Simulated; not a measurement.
**Simulated STM of Cr(100)-(2x1)-Sn surface alloy**

Wanted: filled- and empty-state images of Cr(100)-(2x1)-Sn surface alloy.

Program: an electronic-structure code. Level of theory: plane-wave DFT, PBE-D3(BJ), built-in PAW, in the first sound run; inputs show where later runs differ. Results are calculated unless marked as measured.

**1. Starting point**

The cell holds 10 atoms: 9 Cr and 1 Sn. Cell: a = 5.760 Å, b = 2.880 Å, c = 23.060 Å, α = 90.0°, β = 90.0°, γ = 90.0°. Vacuum lies along c.

**2. Relaxation**

The structure is relaxed first, because levels and dipoles at a surface follow the positions of the outer atoms.

input.yaml

```yaml
crystal:
  lattice:
    - [5.76, 0.0, 0.0]
    - [0.0, 2.88, 0.0]
    - [0.0, 0.0, 23.06]
  atoms:
    - { symbol: Cr, position: [0.0, 0.0, 0.3686036427], spin: 2.0 }
    - { symbol: Cr, position: [0.5, 0.0, 0.3686036427], spin: 2.0 }
    - { symbol: Cr, position: [0.25, 0.5, 0.4310494363], spin: -2.0 }
    - { symbol: Cr, position: [0.75, 0.5, 0.4310494363], spin: -2.0 }
    - { symbol: Cr, position: [0.0, 0.0, 0.4934952298], spin: 2.0 }
    - { symbol: Cr, position: [0.5, 0.0, 0.4934952298], spin: 2.0 }
    - { symbol: Cr, position: [0.25, 0.5, 0.5559410234], spin: -2.0 }
    - { symbol: Cr, position: [0.75, 0.5, 0.5559410234], spin: -2.0 }
    - { symbol: Cr, position: [0.0, 0.0, 0.618386817], spin: 2.0 }
    - { symbol: Sn, position: [0.5, 0.0, 0.6313963573] }
magnetization:
  spin_polarized: true
kpoints:
  mp_grid: { grid: [5, 10, 1] }
hamiltonian:
  xc: pbe
  dispersion: d3bj
scf:
  occupations: { method: fermi_dirac, width: 0.1 }
  convergence: { dr2_threshold: 1.0e-08 }
efield:
  axis: 3
  dipole_correction: true
  ramp_position: 0.97
  ramp_width: 0.06
relax:
  f_tol: 0.015
  max_steps: 90
  constraints: [{ sites: [0, 1, 2, 3] }]
output:
  write_potential: true
  write_density: true
  volumetric_format: npy
```

Launch:

```console
$ dft run input.yaml --threads 4 --pin off --max-ram 6144MiB --backend cpu --events-out ev --progress --plain --runs-dir out
```

Numbers of over 12 decimals in the logs are rounded to 6 here.

The log of the run:

```text
Engine: dft, x86_64-unknown-linux-gnu
Pseudopotentials: kind: paw
Pseudopotential: Cr, paw, valence charge 14, recommended cutoff 420 eV (normal), Cr.paw
Pseudopotential: Sn, paw, valence charge 14, recommended cutoff 420 eV (normal), Sn.paw
Functional definition: PBE
  parameter kappa = 0.804
  parameter beta = 0.066725
  exchange = pbe_x(kappa = kappa, mu = beta*pi^2/3)
  correlation = pbe_c(beta = beta)
Crystal: 10 atoms, lattice volume = 382.538 Å³
Basis set: ecut = 420 eV, 7503 PW (Γ), exchange–correlation on 80×40×320 points (8 copies of the dense FFT grid, shifted against one another)
Bands: 95, of which v1, the nominal top of the filled ones, is band 70 counted from 1 (69 counted from 0)
Symmetry: 4 space group operations
k-points: 18 of 50
Non-local potential: Cr, projectors of the file, l = 0: 3, l = 1: 2, l = 2: 3, l = 3: 1
Non-local potential: Sn, projectors of the file, l = 0: 2, l = 1: 2, l = 2: 2, l = 3: 2
PAW form: soft (Blöchl's): semilocal exchange-correlation on the pseudo side does not see the compensation charge
PAW one-centre angular grid: Cr, 590 points (default); XC on 64 Gauss nodes
PAW one-centre angular grid: Sn, 590 points (default); XC on 64 Gauss nodes
Initial density: superposition of atomic densities (neutral atoms: chi_scale 0, normalization atom)
Starting moments: Σ|m| = 18 μB on 9 of 10 sites
Initial wavefunctions: pseudopotential atomic-orbital guess
Functional: x = pbe(κ = 0.804, μ = 0.219515), c = pbe(β = 0.066725)
SCF iter   1: F=—  HF=-36439.068747 eV  |F-HF|=—  |Δ(HF+E_count)|=         —  Δρ=5.84e-2 (↑5.41e-2 ↓5.84e-2)  dr2=5.87e1  dr2_m=8.33e-1  M=2.680 μB ∫|m|=14.100 μB  β_m=0.88  ethr=3.10e-3  p=0.000 e·Å  D=7.87e-7 V/Å  ΔV_dip=-0.00 eV  dr2_dipole=4.22e-1  V_vac-E_F(+/−)=6.29/6.29 eV  ⟨swp⟩=9.9  Hψ=16949  notcnv=0
Mixer restart at iter 1: flushing history
efield: sawtooth ramp at fractional position 0.9700 (set: `efield.ramp_position`, or a place that a band, a saddle search or an elastic batch's reference lends), width 0.0600; the density the first Hamiltonian is built on has a dipole p = 0.000 e·Å; the dipole correction subtracts the counter field D = 7.87e-7 V/Å, which shifts the + side's vacuum level by -0.00 eV against the − side's; the planar-averaged density in the ramp window peaks in size at 6.1e-6 e/Å³
preconditioner: auto → LDOS  [metal: Δε(μ)=0.026 eV  Ē_g=7.622 eV  σ=0.100 eV  W_gap=0.06  n_scr=66 (ndim 8)  ℏωp=15.7 eV  f_vac=0.582  D(μ)=5.70/eV (n_scr^D=30)]
spin=Collinear: LDOS preconditioning applied to the charge; magnetization (m = ρ↑ − ρ↓) channel mixes plain (no charge-response kernel on spin).
SCF iter   2: F=—  HF=-36422.915060 eV  |F-HF|=—  |Δ(HF+E_count)|=    1.62e1  Δρ=2.15e-2 (↑1.59e-2 ↓2.15e-2)  dr2=7.80e0  dr2_m=2.28e-1  M=2.913 μB ∫|m|=15.326 μB  β_m=0.35  ethr=3.10e-3  p=-0.051 e·Å  D=-2.40e-2 V/Å  ΔV_dip=0.55 eV  dr2_dipole=2.37e-2  V_vac-E_F(+/−)=5.60/5.05 eV  ⟨swp⟩=3.1  Hψ=8918  notcnv=0  defer=33
density mixer auto → msr1: a metal under ldos (density of states about μ 2.03 of a free-electron gas's, 66 screened modes)
SCF iter   3: F=—  HF=-36421.534690 eV  |F-HF|=—  |Δ(HF+E_count)|=    1.38e0  Δρ=1.35e-2 (↑1.09e-2 ↓1.35e-2)  dr2=8.05e-1  dr2_m=3.32e-1  M=3.212 μB ∫|m|=15.759 μB  β_m=0.59  ethr=3.10e-3  p=-0.065 e·Å  D=-3.08e-2 V/Å  ΔV_dip=0.71 eV  dr2_dipole=1.59e-2  V_vac-E_F(+/−)=5.04/4.33 eV  ⟨swp⟩=2.8  Hψ=5812  notcnv=0  defer=6
SCF iter   4: F=—  HF=-36421.689654 eV  |F-HF|=—  |Δ(HF+E_count)|=   1.55e-1  Δρ=5.77e-3 (↑5.62e-3 ↓5.77e-3)  dr2=3.04e-2  dr2_m=1.06e-1  M=3.747 μB ∫|m|=16.161 μB  β_m=0.79  ethr=5.75e-4  p=-0.045 e·Å  D=-2.13e-2 V/Å  ΔV_dip=0.49 eV  dr2_dipole=1.97e-6  V_vac-E_F(+/−)=4.44/3.95 eV  ⟨swp⟩=3.4  Hψ=5963  notcnv=0  defer=6
SCF iter   5: F=—  HF=-36422.231639 eV  |F-HF|=—  |Δ(HF+E_count)|=         —  Δρ=1.82e-2 (↑1.82e-2 ↓1.49e-2)  dr2=1.05e-1  dr2_m=9.37e-1  M=4.867 μB ∫|m|=18.308 μB  β_m=1.00  ethr=2.17e-5  p=-0.039 e·Å  D=-1.84e-2 V/Å  ΔV_dip=0.42 eV  dr2_dipole=6.26e-5  V_vac-E_F(+/−)=4.26/3.83 eV  ⟨swp⟩=3.1  Hψ=7890  notcnv=0  defer=4  κ⁻¹=9.6e-4(r=3)
SCF iter   6: F=—  HF=-36422.052402 eV  |F-HF|=—  |Δ(HF+E_count)|=   1.79e-1  Δρ=5.19e-3 (↑4.86e-3 ↓5.19e-3)  dr2=1.87e-1  dr2_m=4.61e-2  M=4.873 μB ∫|m|=18.695 μB  β_m=0.79  ethr=3.57e-5  p=-0.039 e·Å  D=-1.86e-2 V/Å  ΔV_dip=0.43 eV  dr2_dipole=1.13e-2  V_vac-E_F(+/−)=4.24/3.81 eV  ⟨swp⟩=2.8  Hψ=7684  notcnv=0  defer=4
SCF iter   7: F=—  HF=-36422.016950 eV  |F-HF|=—  |Δ(HF+E_count)|=   3.55e-2  Δρ=2.71e-3 (↑2.59e-3 ↓2.71e-3)  dr2=6.24e-2  dr2_m=1.21e-2  M=4.883 μB ∫|m|=18.586 μB  β_m=0.62  ethr=3.57e-5  p=-0.036 e·Å  D=-1.70e-2 V/Å  ΔV_dip=0.39 eV  dr2_dipole=3.50e-3  V_vac-E_F(+/−)=4.24/3.85 eV  ⟨swp⟩=2.5  Hψ=7108  notcnv=0  defer=10
SCF iter   8: F=—  HF=-36421.999591 eV  |F-HF|=—  |Δ(HF+E_count)|=   1.74e-2  Δρ=6.13e-4 (↑4.74e-4 ↓6.13e-4)  dr2=3.39e-3  dr2_m=7.04e-4  M=4.878 μB ∫|m|=18.561 μB  β_m=0.59  ethr=3.57e-5  p=-0.038 e·Å  D=-1.80e-2 V/Å  ΔV_dip=0.41 eV  dr2_dipole=1.77e-4  V_vac-E_F(+/−)=4.22/3.80 eV  ⟨swp⟩=2.1  Hψ=6353  notcnv=0  defer=11
SCF iter   9: F=—  HF=-36421.999196 eV  |F-HF|=—  |Δ(HF+E_count)|=   3.94e-4  Δρ=1.64e-4 (↑1.55e-4 ↓1.64e-4)  dr2=4.60e-4  dr2_m=6.47e-5  M=4.883 μB ∫|m|=18.573 μB  β_m=0.66  ethr=2.42e-6  p=-0.040 e·Å  D=-1.89e-2 V/Å  ΔV_dip=0.44 eV  dr2_dipole=3.44e-5  V_vac-E_F(+/−)=4.21/3.78 eV  ⟨swp⟩=3.1  Hψ=5510  notcnv=0  defer=11
SCF iter  10: F=—  HF=-36421.999330 eV  |F-HF|=—  |Δ(HF+E_count)|=   1.34e-4  Δρ=1.81e-4 (↑1.81e-4 ↓1.25e-4)  dr2=1.24e-4  dr2_m=6.50e-5  M=4.891 μB ∫|m|=18.596 μB  β_m=0.72  ethr=3.28e-7  p=-0.041 e·Å  D=-1.95e-2 V/Å  ΔV_dip=0.45 eV  dr2_dipole=4.09e-7  V_vac-E_F(+/−)=4.20/3.75 eV  ⟨swp⟩=2.1  Hψ=4752  notcnv=0  defer=11
SCF iter  11: F=—  HF=-36421.999370 eV  |F-HF|=—  |Δ(HF+E_count)|=   3.95e-5  Δρ=1.00e-4 (↑9.85e-5 ↓1.00e-4)  dr2=5.25e-5  dr2_m=2.23e-5  M=4.896 μB ∫|m|=18.613 μB  β_m=0.68  ethr=8.85e-8  p=-0.042 e·Å  D=-1.99e-2 V/Å  ΔV_dip=0.46 eV  dr2_dipole=6.38e-8  V_vac-E_F(+/−)=4.20/3.74 eV  ⟨swp⟩=3.1  Hψ=6644  notcnv=0  defer=11
SCF iter  12: F=—  HF=-36421.999358 eV  |F-HF|=—  |Δ(HF+E_count)|=   1.21e-5  Δρ=3.34e-5 (↑2.32e-5 ↓3.34e-5)  dr2=5.42e-6  dr2_m=1.67e-6  M=4.894 μB ∫|m|=18.608 μB  β_m=0.69  ethr=3.75e-8  p=-0.042 e·Å  D=-1.99e-2 V/Å  ΔV_dip=0.46 eV  dr2_dipole=2.64e-7  V_vac-E_F(+/−)=4.20/3.74 eV  ⟨swp⟩=2.5  Hψ=5239  notcnv=0  defer=11
[...]
SCF iter   2: F=—  HF=-36422.169006 eV  |F-HF|=—  |Δ(HF+E_count)|=   1.56e-4  Δρ=1.86e-4 (↑1.86e-4 ↓1.43e-4)  dr2=1.74e-4  dr2_m=3.72e-5  M=4.632 μB ∫|m|=17.998 μB  β_m=0.38  ethr=2.59e-7  p=-0.048 e·Å  D=-2.28e-2 V/Å  ΔV_dip=0.53 eV  dr2_dipole=1.34e-5  V_vac-E_F(+/−)=4.26/3.74 eV  ⟨swp⟩=2.0  Hψ=6401  notcnv=0  defer=11
density mixer auto → msr1: a metal under ldos (density of states about μ 1.88 of a free-electron gas's, 66 screened modes)
SCF iter   3: F=—  HF=-36422.168926 eV  |F-HF|=—  |Δ(HF+E_count)|=   7.99e-5  Δρ=1.07e-4 (↑7.85e-5 ↓1.07e-4)  dr2=4.66e-5  dr2_m=1.78e-5  M=4.632 μB ∫|m|=17.995 μB  β_m=0.58  ethr=1.24e-7  p=-0.048 e·Å  D=-2.28e-2 V/Å  ΔV_dip=0.53 eV  dr2_dipole=7.64e-6  V_vac-E_F(+/−)=4.26/3.74 eV  ⟨swp⟩=1.8  Hψ=4256  notcnv=0  defer=11
SCF iter   4: F=—  HF=-36422.168956 eV  |F-HF|=—  |Δ(HF+E_count)|=   3.05e-5  Δρ=3.00e-5 (↑2.09e-5 ↓3.00e-5)  dr2=4.60e-6  dr2_m=8.81e-7  M=4.633 μB ∫|m|=18.002 μB  β_m=0.61  ethr=3.33e-8  p=-0.048 e·Å  D=-2.28e-2 V/Å  ΔV_dip=0.53 eV  dr2_dipole=3.68e-7  V_vac-E_F(+/−)=4.26/3.74 eV  ⟨swp⟩=2.0  Hψ=5912  notcnv=0  defer=11
SCF iter   5: F=—  HF=-36422.168960 eV  |F-HF|=—  |Δ(HF+E_count)|=   3.10e-6  Δρ=2.16e-5 (↑2.16e-5 ↓2.09e-5)  dr2=1.23e-6  dr2_m=1.28e-6  M=4.634 μB ∫|m|=18.006 μB  β_m=0.61  ethr=3.29e-9  p=-0.048 e·Å  D=-2.28e-2 V/Å  ΔV_dip=0.53 eV  dr2_dipole=2.79e-8  V_vac-E_F(+/−)=4.26/3.74 eV  ⟨swp⟩=3.4  Hψ=7172  notcnv=0  defer=11
SCF iter   6: F=—  HF=-36422.168960 eV  |F-HF|=—  |Δ(HF+E_count)|=   8.04e-7  Δρ=7.60e-6 (↑7.60e-6 ↓6.23e-6)  dr2=1.06e-7  dr2_m=1.50e-7  M=4.634 μB ∫|m|=18.006 μB  β_m=0.69  ethr=8.76e-10  p=-0.048 e·Å  D=-2.28e-2 V/Å  ΔV_dip=0.53 eV  dr2_dipole=1.46e-9  V_vac-E_F(+/−)=4.26/3.74 eV  ⟨swp⟩=2.5  Hψ=5577  notcnv=0  defer=11
SCF iter   7: F=—  HF=-36422.168961 eV  |F-HF|=—  |Δ(HF+E_count)|=   2.38e-7  Δρ=3.24e-6 (↑3.24e-6 ↓3.02e-6)  dr2=4.06e-8  dr2_m=2.60e-8  M=4.634 μB ∫|m|=18.007 μB  β_m=0.61  ethr=7.55e-11  p=-0.048 e·Å  D=-2.28e-2 V/Å  ΔV_dip=0.53 eV  dr2_dipole=5.17e-10  V_vac-E_F(+/−)=4.26/3.74 eV  ⟨swp⟩=3.4  Hψ=7261  notcnv=0  defer=11
SCF iter   8: F=—  HF=-36422.168961 eV  |F-HF|=—  |Δ(HF+E_count)|=   1.26e-8  Δρ=1.46e-6 (↑1.30e-6 ↓1.46e-6)  dr2=3.68e-9  dr2_m=5.99e-9  M=4.634 μB ∫|m|=18.007 μB  β_m=0.80  ethr=2.90e-11  p=-0.048 e·Å  D=-2.29e-2 V/Å  ΔV_dip=0.53 eV  dr2_dipole=1.93e-10  V_vac-E_F(+/−)=4.26/3.74 eV  ⟨swp⟩=3.1  Hψ=6967  notcnv=0  defer=11
SCF iter   9: F=—  HF=-36422.168961 eV  |F-HF|=—  |Δ(HF+E_count)|=   6.56e-9  Δρ=8.93e-7 (↑8.93e-7 ↓5.70e-7)  dr2=1.23e-8  dr2_m=1.76e-10  M=4.634 μB ∫|m|=18.007 μB  β_m=0.74  ethr=2.63e-12  p=-0.048 e·Å  D=-2.29e-2 V/Å  ΔV_dip=0.53 eV  dr2_dipole=1.23e-9  V_vac-E_F(+/−)=4.26/3.74 eV  ⟨swp⟩=3.4  Hψ=8443  notcnv=0  defer=11
SCF iter  10: F=-36422.168961 eV  HF=-36422.168961 eV  |F-HF|=1.99e-9  |Δ(HF+E_count)|=   1.14e-9  Δρ=2.24e-7 (↑2.24e-7 ↓1.47e-7)  dr2=1.77e-9  dr2_m=2.03e-11  M=4.634 μB ∫|m|=18.007 μB  ethr=2.63e-12  p=-0.048 e·Å  D=-2.29e-2 V/Å  ΔV_dip=0.53 eV  dr2_dipole=4.60e-10  V_vac-E_F(+/−)=4.26/3.74 eV  ⟨swp⟩=6.0  Hψ=18148  notcnv=0
SCF 5 converged in 10 iterations: F = -36422.168961 eV  dr2 = 1.77e-9
relax step   5: F+E_penalty+E_count = -36422.16896059 eV  Δ(F+E_penalty+E_count) = -1.771e-4 eV  max|allowed force component| = 1.243e-2 eV/Å  Δτ_max = 0.0066 Å  (10 SCF iters, accepted)
NSCF: frozen V_eff on 18 k-points
the band table was solved once a step of the walk had ended and its energy, with any forces and stress, was formed, with the checks that follow a solve (15055 applications of the Hamiltonian). They found nothing against the state; the energy, forces and stress were not computed again (output.eigenvalues in the input reference)
WARN: The output density's exchange-correlation potential varies sharply where the density is thin. Do not read a vacuum level from v_tot or v_xc, or from such a field of the output density. On a cell that repeats whose density bears no net charge and no dipole along the vacuum's axis use v_es (v_loc + v_h of the components); under efield.dipole_correction with no amplitude use v_es + v_field, which holds any externa [...]
SCF converged after 10 iterations
Magnetization: 4.6337 μB (72.3168 up, 67.6832 down)
Absolute magnetization: 18.0085 μB (∫|ρ↑−ρ↓|, with the PAW one-centre terms)
Spin contamination: 3.9725 ħ² per cell (⟨S²⟩ above its minimum at these occupations)
Per-site moments (μB) at R_I (Å): [(2.601236, 1.028838), (2.629599, 1.028838), (-1.552801, 1.023543), (-1.552801, 1.023543), (1.167880, 1.019470), (1.274293, 1.019446), (-1.441098, 1.003954), (-1.441098, 1.003954), (2.189598, 1.003954), (-0.024551, 1.164165)]
Free energy (F): -36422.168961 eV
Harris-Foulkes:  -36422.168961 eV  (|F-HF|=1.99e-9)
Internal energy: -36421.923807 eV  (E = F + TS)
E sigma→0 (E₀):  -36422.046384 eV
Entropy (-TS):   -0.245153 eV (-24.515 meV/atom)
Fermi energy:    3.524701 eV
Dipole field:    D = -0.022875 V/Å  (p = -0.048358 e·Å, saw-weighted, corrected)
Work function:   Φ+ = 4.2639 eV   Φ− = 3.7364 eV
Levels:          The Fermi level and band energies are counted from a zero that moves with the ramp; work functions are not
--- Per-component energies (eV) ---
  E_band       = -3443.223950
  E_kinetic    = 3272.312859
  E_local      = -203762.556073  (includes V_loc(G=0)·N_el)
  E_nonlocal   = 695.141365
  E_hartree    = 100289.587071
  E_xc         = -1635.296544
  E_vxc        = -1693.554485  (∫ρ·V_xc dr)
  E_paw        = -14906.535636  (= ΣΔE_a)
  E_vpaw       = -2533.353395  (= ΣTr[D̂ρ^β])
  E_aug_tail   = 0.003289  (compensation charges beyond the density's cutoff)
  E_efield     = 0.000553  (sawtooth field / dipole correction)
  E_vefield    = -0.393580  (∫n·V_field dr)
  E_ewald      = 79628.823211
  E_disp       = -3.403902  (pairwise vdW)
  E_smearing   = -0.245153  (= −TS)
  E_closure    = -0.000000  (closes the sum)
  Σ components = -36422.168961   (vs F -36422.168961, Δ=0.00e0)
--- Forces (eV/Å), atoms counted from 1 ---
  atom   1  Cr     0.00000000     0.00000000     0.54843001
  atom   2  Cr     0.00000000     0.00000000     0.53456313
  atom   3  Cr     0.03252063     0.00000000    -0.54359518
  atom   4  Cr    -0.03252063     0.00000000    -0.54359518
  atom   5  Cr     0.00000000     0.00000000     0.00184514
  atom   6  Cr     0.00000000     0.00000000     0.01243088
  atom   7  Cr    -0.00067480     0.00000000    -0.00742484
  atom   8  Cr     0.00067480     0.00000000    -0.00742484
  atom   9  Cr     0.00000000     0.00000000     0.00233933
  atom  10  Sn     0.00000000     0.00000000     0.00246364
  max |Σ_I F_I| component: 3.21e-5 eV/Å
--- Band table (eV; the first three rows and the last of 36) ---
  k-point 0 ↑: bands = [... 66 lower, 2.7023, 2.7545, 2.8255, 3.0262, 3.2330, 3.3831, 3.4205, 3.4837, ... 21 higher]
  k-point 1 ↑: bands = [... 66 lower, 2.6634, 2.9362, 2.9536, 2.9758, 2.9907, 3.2700, 3.4451, 3.5296, ... 21 higher]
  k-point 2 ↑: bands = [... 66 lower, 2.5525, 2.5973, 2.8317, 2.9741, 3.0982, 3.3692, 3.4765, 3.5904, ... 21 higher]
  k-point 17 ↓: bands = [... 66 lower, 2.9480, 3.6693, 4.0849, 4.5405, 4.5989, 4.6125, 4.6231, 4.6619, ... 21 higher]
--- Relaxed structure (5 steps of the walk, 5 accepted, 0 SCFs on fresh bases) ---
  F+E_penalty+E_count = -36422.16896059 eV   max|allowed force component| = 1.243e-2 eV/Å
  atoms:
    - { symbol: Cr, position: [0.0, 0.0, 0.368604] }
    - { symbol: Cr, position: [0.5, 0.0, 0.368604] }
    - { symbol: Cr, position: [0.25, 0.5, 0.431049] }
    - { symbol: Cr, position: [0.750000, 0.5, 0.431049] }
    - { symbol: Cr, position: [0.0, 0.0, 0.492526] }
    - { symbol: Cr, position: [0.5, 0.0, 0.494667] }
    - { symbol: Cr, position: [0.245842, 0.5, 0.554300] }
    - { symbol: Cr, position: [0.754158, 0.5, 0.554300] }
    - { symbol: Cr, position: [0.0, 0.0, 0.613199] }
    - { symbol: Sn, position: [0.5, 0.0, 0.638256] }
```

Elapsed: 3.2 min, on 4 threads of AMD EPYC 7B13 (Zen 3), shared host; peak memory 1.8 GiB.

The steps of the relaxation:

```csv
step,energy less that of the first step (eV),largest force component (eV/Å)
1,0.0000,1.1720
2,-0.1600,0.2808
3,-0.1681,0.0714
4,-0.1694,0.0454
5,-0.1696,0.0124
```

Forces are held to the 4 operations that the run works with; a distortion that breaks them can't arise in this run.

The atoms that moved most (Å):

```csv
atom,dx,dy,dz,length
Sn10,0.000,0.000,0.158,0.158
Cr9,0.000,0.000,-0.120,0.120
Cr8,0.024,0.000,-0.038,0.045
Cr7,-0.024,0.000,-0.038,0.045
Cr6,0.000,0.000,0.027,0.027
Cr5,0.000,0.000,-0.022,0.022
```

This step gave:

| Quantity | Value |
| --- | --- |
| energy at zero smearing | -36422.0464 eV |
| total moment | 4.634 μB |
| work function, upper face | 4.264 eV |
| work function, lower face | 3.736 eV |
| dipole along the normal | -0.04836 e·Å |
| step between the vacuum levels | 0.5275 eV |

Site moment by atom:

```csv
atom,site moment (μB)
Cr1,2.60
Cr2,2.63
Cr3,-1.55
Cr4,-1.55
Cr5,1.17
Cr6,1.27
Cr7,-1.44
Cr8,-1.44
Cr9,2.19
Sn10,-0.02
```

The relaxation took 5 steps and lowered the energy by 0.17 eV; the largest force on the free atoms ends at 0.012 eV/Å.

The work function of the upper face is 4.26 eV.

(Part 1 of 3 ends here.)

[Logs are printed without paths, hosts, clocks, repeated set-up lines and the standing remarks that a program may print on its own settings, such as how far it seeks lower states.]

[Hosts, paths, dates, database ids (printed as entryN), source tags and the programs' standing remarks are cut or masked in the printed files.]
